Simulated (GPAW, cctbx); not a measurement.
# How far are the atoms of Ga4SbP3 from free atoms?

Question: by how much does bonding change the structure factors of Ga4SbP3?

The cell is our own: ordered zincblende alloy in the eight-atom cube, 1 of 4 P sites given to Sb. All numbers below are calculated.

**1. Find the equilibrium geometry**

The density hangs on the geometry, so cell and atoms are relaxed first, with the symmetry held. The cutoff is set higher than for the density because stress converges slowly with plane waves.

Settings: GPAW 26.7.0, PBE, 650 eV, 4×4×4 k-points, Fermi–Dirac width 0.02 eV, BFGS to 0.02 eV/Å.

```text
cell
1.0
     5.687500000    0.000000000    0.000000000
     0.000000000    5.687500000    0.000000000
     0.000000000    0.000000000    5.687500000
Sb Ga P
1 4 3
Direct
0.000000000 0.000000000 0.000000000
0.250000000 0.250000000 0.250000000
0.250000000 0.750000000 0.750000000
0.750000000 0.250000000 0.750000000
0.750000000 0.750000000 0.250000000
0.000000000 0.500000000 0.500000000
0.500000000 0.000000000 0.500000000
0.500000000 0.500000000 0.000000000
```

```console
$ OMP_NUM_THREADS=1 mpirun -n 4 gpaw python run.py > gpaw.log
```

```text
BFGS:    0      -33.966083        2.013767
BFGS:    1      -34.168482        1.465496
BFGS:    2      -34.415149        0.144020
BFGS:    3      -34.418175        0.059783
...
BFGS:    6      -34.419343        0.038051
BFGS:    7      -34.419657        0.021429
BFGS:    8      -34.419713        0.004369
cell  5.7105 5.7105 5.7105  90.00 90.00 90.00
volume 186.218 A^3, largest force 0.003 eV/A, largest stress 0.01 GPa
```

After 8 steps the volume has changed by +1.2 % and the energy by -0.454 eV; the largest stress left is 0.01 GPa. It took 2.5 min on 4 cores of Arm Neoverse N1 (shared host), peak memory 1.2 GiB.

Relaxed structure: P-43m (no. 215), a = 5.7105 Å, b = 5.7105 Å, c = 5.7105 Å, α = 90.00°, β = 90.00°, γ = 90.00°.

```
atom  mult.       x       y       z
 Sb1      1       0       0       0
 Ga1      4  0.2616  0.2616  0.2616
  P1      3       0     1/2     1/2
```

**2. Density and charge transfer**

X-rays see the whole electron density, so the PAW density is rebuilt with its core regions. Subtracting spherical free atoms from the same code cancels the cores and leaves the deformation density Δρ, the part due to bonding.

Settings: PBE, 600 eV, 4×4×4 k-points, Fermi–Dirac width 0.02 eV; primitive cell of 8 atoms.

```console
$ OMP_NUM_THREADS=1 mpirun -n 4 gpaw python run.py > gpaw.log
```

```text
|iter:   1|       0s |  -34.933251 | +0.27 |       |
|iter:   2|       2s |  -34.844677 | -1.77 | -0.98 |
|iter:   3|       4s |  -34.425323 | -1.94 | -1.01 |
...
|iter:   8|      14s |  -34.417743c| -6.52 | -4.34c|
|iter:   9|      16s |  -34.417744c| -7.39 | -4.72c|
|iter:  10|      17s |  -34.417744c| -7.92c| -5.39c|
```

```text
grid (70, 70, 70)  electrons 220.000  moved by bonding 1.911 e
deformation density beyond 0.5 A of the nuclei: max 0.142, min -0.078 e/A^3
atom        x       y       z   Voronoi charge  moment
Sb1    0.0000  0.0000  0.0000     -0.059       0.00
Ga2    0.2616  0.2616  0.2616      0.151       0.00
Ga3    0.2616  0.7384  0.7384      0.151       0.00
Ga4    0.7384  0.2616  0.7384      0.151       0.00
Ga5    0.7384  0.7384  0.2616      0.151       0.00
P 6    0.0000  0.5000  0.5000     -0.182       0.00
P 7    0.5000  0.0000  0.5000     -0.182       0.00
P 8    0.5000  0.5000  0.0000     -0.182       0.00
mean inner potential of superposed free atoms 14.373 V
total magnetic moment 0.000 muB
```

Deformation density in a plane through the shortest contact of the Ga atom at the origin, in 0.01 e/Å³ (clipped at ±99); x from -1.6 to 4.0 Å, y from 2.4 down to -2.4 Å:

```text
  8   .   .  -5  -5  -2  -1  -1  -1  -1  -1  -1  -1  -1  -1  -1
  7   .   .  -3  -3  -1  -1  -1  -1  -1  -1  -1  -1  -1  -1  -1
  3   0   6  10   6   2  -1  -1  -1  -1  -1  -1  -1  -1  -1  -1
  1   4  11  13   8   2  -1  -1  -1  -1  -2   0   1   1  -1  -1
  0   2   5   3  -1  -4  -3   1   2  -1  -5  -2   1   1   0  -1
 -1  -2  -3  -5   .  -3  -4   5   9   3  -6   .  -3  -1  -1  -1
 -2  -3  -5  -2   .   .  -5   8  14   8   .   .  -7  -5  -2  -1
 -2  -2  -4  -5   .  -2  -4   5  10   4  -3   .   1   1   0  -1
 -1  -1  -1  -2  -4  -5  -3   1   3   2   3  10  13   8   2  -1
 -1   0   0   0  -2  -3  -2  -1   0   1   4  10  11   5   0  -1
 -1  -1  -1  -1  -1  -2  -2  -1  -1   0   1   2  -1  -5  -6  -3
 -1  -1  -1  -1  -1  -1  -1  -1  -1  -2  -2  -4  -4   .   .  -4
 -1  -1  -1  -1  -1  -1  -1  -1  -1  -2  -2  -4  -3   .   .  -4
```

Atoms in or within 0.15 Å of the plane: Ga (0.0, 0.0), P (2.4, 0.0), P (-0.9, 2.3) Å. Dots mark points within about 0.45 Å of a nucleus; large values next to them are atomic features.

P gains most (-0.18 e) and Ga loses most (+0.15 e), as electronegativity suggests. Such charges fall far short of formal ones, since overlapping free atoms already put density on their neighbours. Along the shortest contact from the Ga atom at the map's origin, Ga–P at 2.44 Å, Δρ is +0.12 e/Å³ at the midpoint and highest, +0.14, 1.40 Å from Ga (points within 0.5 Å of a nucleus left out): a bond charge, the mark of covalency, pulled towards P. At the midpoints of other shortest contacts it is +0.12 (Sb–Ga, 2.59 Å) e/Å³. Point values carry grid noise of about 0.01 e/Å³. The run needed 10 iterations, 28 s.

**3. From the density to structure factors**

The Fourier components of Δρ, added to those of the free atoms, give the static X-ray structure factors; the Mott–Bethe relation turns them into the Fourier components V of the potential that fast electrons feel.

```text
static structure factors of the conventional cell: F in electrons, V (Mott-Bethe) in volts
   h  k  l      d  |F| table  |F| free   |F| DFT   change   |V| free  |V| DFT  change %
   0  1  0  5.7105    25.975    25.979    25.999    0.020     0.771    0.755     -2.1
   0  1  1  4.0379    33.925    33.928    33.859   -0.069     1.097    1.125      2.5
   1  1  1  3.2970   131.965   132.083   132.654    0.571     6.466    6.297     -2.6
   0  2  0  2.8552    26.928    26.863    26.486   -0.377     0.038    0.038      1.7
   0  2  1  2.5538    38.035    38.019    37.910   -0.110     1.115    1.132      1.6
   1  2  1  2.3313    32.792    32.771    32.652   -0.118     0.928    0.945      1.8
   0  2  2  2.0190   157.456   157.164   156.773   -0.391     6.040    6.079      0.6
   1  2  2  1.9035    21.856    21.868    21.906    0.038     0.481    0.478     -0.7
   0  3  0  1.9035    48.093    47.993    47.915   -0.078     1.337    1.344      0.5
   0  3  1  1.8058    26.325    26.316    26.315   -0.001     0.619    0.619      0.0
   1  3  1  1.7218   105.124   104.788   104.273   -0.515     3.613    3.651      1.1
   2  2  2  1.6485    21.863    21.446    21.646    0.200     0.176    0.177      0.6
   0  3  2  1.5838     8.209     8.284     8.300    0.017     0.063    0.062     -1.6
   1  3  2  1.5262    29.527    29.482    29.518    0.036     0.710    0.709     -0.3
```

The largest X-ray change is +0.57 e on 111, 0.4 % of |F|. For electrons V goes as (Z − F)/g², so a change of F counts against Z − F, which is small at low angle and wherever the atoms' terms cancel: |V| of 111 moves by -2.6 % (6.47 to 6.30 V) against +0.4 % in |F|. The last three rows still change by up to 0.20 e; the table stops while the angles are still low. The tabulated Hartree–Fock atoms differ from the free DFT atoms by up to 0.42 e, so the choice of reference atom matters too.

**4. Answer**

Bonding moves 1.91 e in the primitive cell of Ga4SbP3 and changes the structure factors of the conventional cell in the table above by at most 0.57 e (111, 0.4 %), and among reflections above 2 % of the strongest by up to 1.4 % (020). The shortest bond, Ga–P, has Δρ = +0.12 e/Å³ at its midpoint, a covalent bond charge. Limits: static density, frozen cores, no spin–orbit coupling.

[Outputs are excerpts: Python notices, other lines and further rows are left out; steps that failed or that the build refused (PBEsol, TPSS) are not shown.]

[Logs are printed without paths, hosts, clocks, repeated set-up lines and the standing remarks that a program may print on its own settings, such as how far it seeks lower states.]
